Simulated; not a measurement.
# Current across vacuum gaps: Nb(100) / 4.0 Å vacuum / Nb(100) and others, part 2 of 2

Aim: how fast does the conductance fall with the vacuum gap, starting from Nb(100) / 4.0 Å vacuum / Nb(100)?

unnamed code; plane-wave DFT, PBE, PAW files; density and current solved under bias between two reservoirs (Landauer), atoms on ideal sites; PAW set soft_1.

So far. Step 2 (The sweep at 4.0 Å): I/V at 0.4 V is 0.4231 G0 per cell. The conductance at 0 V is 1.3 times that: the 0 V transmission averaged over ±0.2 eV is 0.52; the step from there to 0.42 is the change of the transmission under bias.

## 3. Gap of 5.5 Å, plane to plane

The electrodes are moved to 5.5 Å; the physical settings stay.

The cell differs from the one that the last finished run ended in (c 64.288 → 65.788 Å).

Input file input.yaml:

```yaml
crystal:
  lattice:
    - [3.3063, 0.0, 0.0]
    - [0.0, 3.3063, 0.0]
    - [0.0, 0.0, 65.7882]
  atoms:
    - { symbol: Nb, position: [0.0, 0.0, 0.1064020599] }
    - { symbol: Nb, position: [0.5, 0.5, 0.1315304264] }
    - { symbol: Nb, position: [0.0, 0.0, 0.1566587929] }
    - { symbol: Nb, position: [0.5, 0.5, 0.1817871594] }
    - { symbol: Nb, position: [0.0, 0.0, 0.2069155259] }
    - { symbol: Nb, position: [0.5, 0.5, 0.2320438924] }
    - { symbol: Nb, position: [0.0, 0.0, 0.2571722589] }
    - { symbol: Nb, position: [0.5, 0.5, 0.2823006253] }
    - { symbol: Nb, position: [0.0, 0.0, 0.3074289918] }
    - { symbol: Nb, position: [0.5, 0.5, 0.3325573583] }
    - { symbol: Nb, position: [0.0, 0.0, 0.3576857248] }
    - { symbol: Nb, position: [0.5, 0.5, 0.3828140913] }
    - { symbol: Nb, position: [0.0, 0.0, 0.4079424578] }
    - { symbol: Nb, position: [0.5, 0.5, 0.4330708243] }
    - { symbol: Nb, position: [0.0, 0.0, 0.4581991907] }
    - { symbol: Nb, position: [0.0, 0.0, 0.5418008093] }
    - { symbol: Nb, position: [0.5, 0.5, 0.5669291757] }
    - { symbol: Nb, position: [0.0, 0.0, 0.5920575422] }
    - { symbol: Nb, position: [0.5, 0.5, 0.6171859087] }
    - { symbol: Nb, position: [0.0, 0.0, 0.6423142752] }
    - { symbol: Nb, position: [0.5, 0.5, 0.6674426417] }
    - { symbol: Nb, position: [0.0, 0.0, 0.6925710082] }
    - { symbol: Nb, position: [0.5, 0.5, 0.7176993747] }
    - { symbol: Nb, position: [0.0, 0.0, 0.7428277411] }
    - { symbol: Nb, position: [0.5, 0.5, 0.7679561076] }
    - { symbol: Nb, position: [0.0, 0.0, 0.7930844741] }
    - { symbol: Nb, position: [0.5, 0.5, 0.8182128406] }
    - { symbol: Nb, position: [0.0, 0.0, 0.8433412071] }
    - { symbol: Nb, position: [0.5, 0.5, 0.8684695736] }
    - { symbol: Nb, position: [0.0, 0.0, 0.8935979401] }
kpoints:
  mp_grid: { grid: [6, 6, 1] }
hamiltonian:
  xc: pbe
  pseudopotentials: { kind: paw, paw: { folder: soft_1 } }
scf:
  occupations: { method: fermi_dirac, width: 0.1 }
  max_iter: 80
output:
  current_voltage:
    leads: [[6, 8], [21, 23]]
    bias: [0.4, 0.8]
    kmesh: [14, 14]
    de: 0.036
    electrode_ends: [14, 15]
  write_potential: true
  write_density: true
  volumetric_format: npy
```

Started as:

```console
dft run input.yaml --threads 4 --pin off --max-ram 15360MiB --backend cpu --events-out ev --progress --plain --runs-dir out
```

Numbers of over 12 decimals in the logs are rounded to 6 here.

Output:

```text
[...]
Crystal: 30 atoms, lattice volume = 719.172 Å³
Basis set: ecut = 420 eV, 14211 PW (Γ)
Bands: 234, of which v1, the nominal top of the filled ones, is band 195 counted from 1 (194 counted from 0)
Symmetry: 16 space group operations
[...]
k-points: 10 of 36
[...]
SCF iter   1: F=—  HF=-136589.719218 eV  |F-HF|=—  |Δ(HF+E_count)|=         —  Δρ=7.87e-2  dr2=8.08e2  ethr=3.10e-3  ⟨swp⟩=7.6  Hψ=10148  notcnv=0  defer=5
[...]
SCF iter  13: F=-136563.361847 eV  HF=-136563.361847 eV  |F-HF|=3.89e-8  |Δ(HF+E_count)|=   1.74e-8  Δρ=1.17e-6  dr2=4.58e-8  ethr=2.56e-11  ⟨swp⟩=15.3  Hψ=8647  notcnv=0
SCF 1 converged in 13 iterations: F = -136563.361847 eV  dr2 = 4.58e-8
[...]
bias +0 V, iteration  1: dr2 2.06e-1 eV, mean Fermi level 12.6183 eV
bias +0 V, iteration  2: dr2 1.56e-3 eV, mean Fermi level 12.6180 eV
bias +0 V, iteration  3: dr2 2.62e-4 eV, mean Fermi level 12.6185 eV
bias +0 V, iteration  4: dr2 2.08e-5 eV, mean Fermi level 12.6186 eV
bias +0 V, iteration  5: dr2 1.96e-6 eV, mean Fermi level 12.6187 eV
bias +0 V, iteration  6: dr2 4.21e-8 eV, mean Fermi level 12.6187 eV
bias +0.4 V, iteration  1: dr2 9.09e2 eV, mean Fermi level 12.6259 eV
bias +0.4 V, iteration  2: dr2 4.11e1 eV, mean Fermi level 12.6137 eV
bias +0.4 V, iteration  3: dr2 1.51e0 eV, mean Fermi level 12.6180 eV
bias +0.4 V, iteration  4: dr2 2.17e-2 eV, mean Fermi level 12.6171 eV
bias +0.4 V, iteration  5: dr2 2.81e-4 eV, mean Fermi level 12.6171 eV
bias +0.4 V, iteration  6: dr2 4.43e-5 eV, mean Fermi level 12.6169 eV
bias +0.4 V, iteration  7: dr2 7.85e-6 eV, mean Fermi level 12.6167 eV
bias +0.4 V, iteration  8: dr2 3.36e-7 eV, mean Fermi level 12.6167 eV
bias +0.4 V, iteration  9: dr2 2.82e-8 eV, mean Fermi level 12.6167 eV
bias +0.8 V, iteration  1: dr2 2.66e-1 eV, mean Fermi level 12.6170 eV
bias +0.8 V, iteration  2: dr2 3.93e-3 eV, mean Fermi level 12.6169 eV
bias +0.8 V, iteration  3: dr2 3.34e-4 eV, mean Fermi level 12.6169 eV
bias +0.8 V, iteration  4: dr2 6.17e-5 eV, mean Fermi level 12.6169 eV
bias +0.8 V, iteration  5: dr2 5.61e-6 eV, mean Fermi level 12.6169 eV
bias +0.8 V, iteration  6: dr2 2.34e-6 eV, mean Fermi level 12.6169 eV
bias +0.8 V, iteration  7: dr2 4.39e-8 eV, mean Fermi level 12.6169 eV
transmission: 155 of 1548 steps passed
transmission: 311 of 1548 steps passed
[...]
transmission: 1584 of 1584 steps passed
[...]
SCF converged after 13 iterations
Free energy (F): -136563.361847 eV
[...]
Internal energy: -136562.048904 eV  (E = F + TS)
E sigma→0 (E₀):  -136562.705375 eV
Entropy (-TS):   -1.312943 eV (-43.765 meV/atom)
Fermi energy:    12.613800 eV
[...]
--- Band table (eV; the first three rows and the last of 10) ---
  k-point 0: bands = [... 191 lower, 12.9424, 12.9424, 12.9723, 12.9723, 13.0383, 13.0383, 13.0388, 13.0388, ... 35 higher]
  k-point 1: bands = [... 191 lower, 12.6730, 12.6732, 12.7061, 12.7573, 12.7931, 12.8631, 12.8714, 12.9690, ... 35 higher]
  k-point 2: bands = [... 191 lower, 12.7501, 12.8211, 12.8214, 12.8315, 12.8546, 12.8594, 12.8628, 12.9679, ... 35 higher]
  k-point 9: bands = [... 191 lower, 12.8075, 12.8136, 12.8136, 13.3714, 13.3714, 13.3793, 13.3793, 13.9657, ... 35 higher]
--- Current–voltage curve ---
[...]
electrodes : end at 30.14 and 35.64 Å
  density    : 406 bands, filled at a thermal energy of 1.000e-1 eV; current at 300 K
[...]
At 0 V the conductance is 1.2624e-5 S, 1.1548e14 S/m².
```

Run time: 24 min. Hardware: 4 threads of Arm Neoverse V1, shared host; peak memory 7.6 GiB; 80 min of CPU time.

Numbers from this step:

| Item | Value |
| --- | --- |
| free energy | -136563.3618 eV |
| energy at zero smearing | -136562.7054 eV |
| Fermi energy | 12.61 eV |
| conductance at 0 V | 1.15e14 S/m² |
| conductance at 0 V per cell | 0.1629 G₀ |
| current at 0.4 V | 4.35e-6 A |
| voltage drop at 0.4 V | 0.3791 V |
| current at 0.8 V | 6.73e-6 A |
| voltage drop at 0.8 V | 0.7673 V |
| I/V at the lowest positive bias, per cell | 0.1403 G₀ |

Cell area 10.932 Å². The current through one cell, I by bias:

| bias (V) | current through one cell, I (μA) |
| --- | --- |
| 0.000 | 0 |
| 0.400 | 4.35 |
| 0.800 | 6.73 |

Curves for up to five of the biases; the window between the two Fermi levels is ±V/2. Transmission per spin, zone mean against energy, zero at the mean Fermi level; read off at these points:

| energy (eV) | 0 V | 0.4 V | 0.8 V |
| --- | --- | --- | --- |
| -0.684 | - | - | 0.0492 |
| -0.648 | - | - | 0.0518 |
| -0.576 | - | - | 0.0884 |
| -0.540 | - | - | 0.0802 |
| -0.504 | - | - | 0.0669 |
| -0.432 | - | 0.106 | 0.0598 |
| -0.396 | - | 0.125 | 0.0585 |
| -0.360 | - | 0.143 | 0.0697 |
| -0.324 | - | 0.100 | 0.104 |
| -0.252 | 0.125 | 0.0925 | 0.126 |
| -0.216 | 0.123 | 0.107 | 0.135 |
| -0.180 | 0.126 | 0.107 | 0.119 |
| -0.108 | 0.134 | 0.0922 | 0.0822 |
| -0.072 | 0.148 | 0.136 | 0.145 |
| -0.036 | 0.153 | 0.147 | 0.100 |
| 0.000 | 0.159 | 0.156 | 0.108 |
| 0.036 | 0.173 | 0.176 | 0.0977 |
| 0.072 | 0.193 | 0.203 | 0.0731 |
| 0.108 | 0.212 | 0.156 | 0.0896 |
| 0.180 | 0.272 | 0.139 | 0.107 |
| 0.216 | 0.275 | 0.106 | 0.109 |
| 0.252 | 0.273 | 0.117 | 0.121 |
| 0.324 | - | 0.144 | 0.126 |
| 0.360 | - | 0.184 | 0.135 |
| 0.396 | - | 0.207 | 0.121 |
| 0.432 | - | 0.149 | 0.122 |
| 0.504 | - | - | 0.147 |
| 0.540 | - | - | 0.169 |
| 0.576 | - | - | 0.158 |
| 0.648 | - | - | 0.109 |
| 0.684 | - | - | 0.0969 |

Table of open channels of the leads at 0 V, zone mean by energy, zero at the Fermi level:

| energy (eV) | channels left | channels right |
| --- | --- | --- |
| -0.288 | 3.34 | 3.34 |
| -0.252 | 3.38 | 3.38 |
| -0.216 | 3.18 | 3.18 |
| -0.180 | 3.06 | 3.06 |
| -0.144 | 2.89 | 2.89 |
| -0.108 | 2.87 | 2.87 |
| -0.072 | 2.85 | 2.85 |
| -0.036 | 2.83 | 2.83 |
| 0.000 | 2.71 | 2.71 |
| 0.036 | 2.61 | 2.61 |
| 0.072 | 2.57 | 2.57 |
| 0.108 | 2.48 | 2.48 |
| 0.144 | 2.32 | 2.32 |
| 0.180 | 2.16 | 2.16 |
| 0.216 | 1.97 | 1.97 |
| 0.252 | 1.93 | 1.93 |
| 0.288 | 1.73 | 1.73 |

The Hartree potential energy less that at 0 V, planar mean by z:

| z (Å) | 0.4 V (eV) | 0.8 V (eV) |
| --- | --- | --- |
| 0 | -0.00191 | 4.5e-4 |
| 2 | 0.0839 | 0.172 |
| 4 | 0.166 | 0.335 |
| 6 | 0.202 | 0.407 |
| 8 | 0.198 | 0.398 |
| 10 | 0.198 | 0.398 |
| 12 | 0.198 | 0.397 |
| 14 | 0.196 | 0.395 |
| 16 | 0.195 | 0.394 |
| 18 | 0.193 | 0.388 |
| 20 | 0.187 | 0.380 |
| 22 | 0.190 | 0.380 |
| 24 | 0.185 | 0.377 |
| 26 | 0.186 | 0.378 |
| 28 | 0.177 | 0.355 |
| 30 | 0.175 | 0.338 |
| 32 | 0.0851 | 0.144 |
| 34 | -0.0839 | -0.178 |
| 36 | -0.148 | -0.298 |
| 38 | -0.171 | -0.345 |
| 40 | -0.188 | -0.384 |
| 42 | -0.191 | -0.389 |
| 44 | -0.195 | -0.390 |
| 46 | -0.196 | -0.394 |
| 48 | -0.197 | -0.393 |
| 50 | -0.199 | -0.397 |
| 52 | -0.201 | -0.400 |
| 54 | -0.201 | -0.400 |
| 56 | -0.201 | -0.401 |
| 58 | -0.201 | -0.401 |
| 60 | -0.208 | -0.412 |
| 62 | -0.162 | -0.320 |
| 64 | -0.0787 | -0.153 |

I/V at 0.4 V is 0.1403 G0 per cell, against 0.4231 at 4 Å.

By hand for the two widest gaps: β = ln(0.423/0.140) / (5.5 − 4) Å = 0.736 Å⁻¹, and ħ²β²/8m = 0.9525 eV Å² × β² = 0.516 eV.

## 4. Differences of the sweep at 4.0 Å

This step: plane-wave DFT, PBE, PAW files; density and current solved under bias between two reservoirs (Landauer), differences of the sweep; PAW set soft_1.

The dI/dV by differences by bias:

| bias (V) | dI/dV by differences (G0 a cell) |
| --- | --- |
| 0.200 | 0.423 |
| 0.600 | 0.0900 |

## 5. Differences of the sweep at 5.5 Å

The dI/dV by differences by bias:

| bias (V) | dI/dV by differences (G0 a cell) |
| --- | --- |
| 0.200 | 0.140 |
| 0.600 | 0.0768 |

## 6. Fit against the gap

This step: plane-wave DFT, PBE, PAW files; density and current solved under bias between two reservoirs (Landauer), atoms on ideal sites; fit of ln against the gap; PAW set soft_1.

Conductance at 0 V against gap:

| gap (Å) | conductance at 0 V (S/m²) |
| --- | --- |
| 4.000 | 3.9e14 |
| 5.500 | 1.2e14 |

Table of current at 0.8 V by gap:

| gap (Å) | current at 0.8 V (μA) |
| --- | --- |
| 4.000 | 15.9 |
| 5.500 | 6.73 |

## 7. What came out

| Quantity | Value |
| --- | --- |
| I/V at 0.4 V, gap 4 Å | 0.4231 G0 per cell |
| I/V at 0.4 V, gap 5.5 Å | 0.1403 G0 per cell |
| decay constant β between the two widest gaps | 0.736 Å⁻¹ |
| apparent barrier ħ²β²/8m from the widest gaps | 0.516 eV |

What this shows: Between the two widest gaps the current (at 0.4 V) falls by a factor of 2.1 per ångström (β = 0.74 Å⁻¹), an apparent barrier of 0.52 eV. The gaps are counted from plane to plane of nuclei. That is far under a work function; overlap of the surface potentials can't be assumed to explain it, and resonant states of the two faces may carry the current. The conductance at 0 V is 1.3 times I/V at 4 Å. At 4 Å the 0 V transmission averaged over ±0.2 eV is 0.52; the step from there to 0.42 is the change of the transmission under bias. The decay is taken from the current. At 0.8 V the share of the bias that falls between the cuts in the two leads rises from 88 % at 4 Å to 95.9 % at 5.5 Å. On every other k-point the current at 5.5 Å differs by up to 37 % (at 0.4 V), so the mesh isn't converged.

[Logs are printed without paths, hosts, clocks, repeated set-up lines and the standing remarks that a program may print on its own settings, such as how far it seeks lower states.]

[Hosts, paths, dates, database ids (printed as entryN), source tags and the programs' standing remarks are cut or masked in the printed files.]
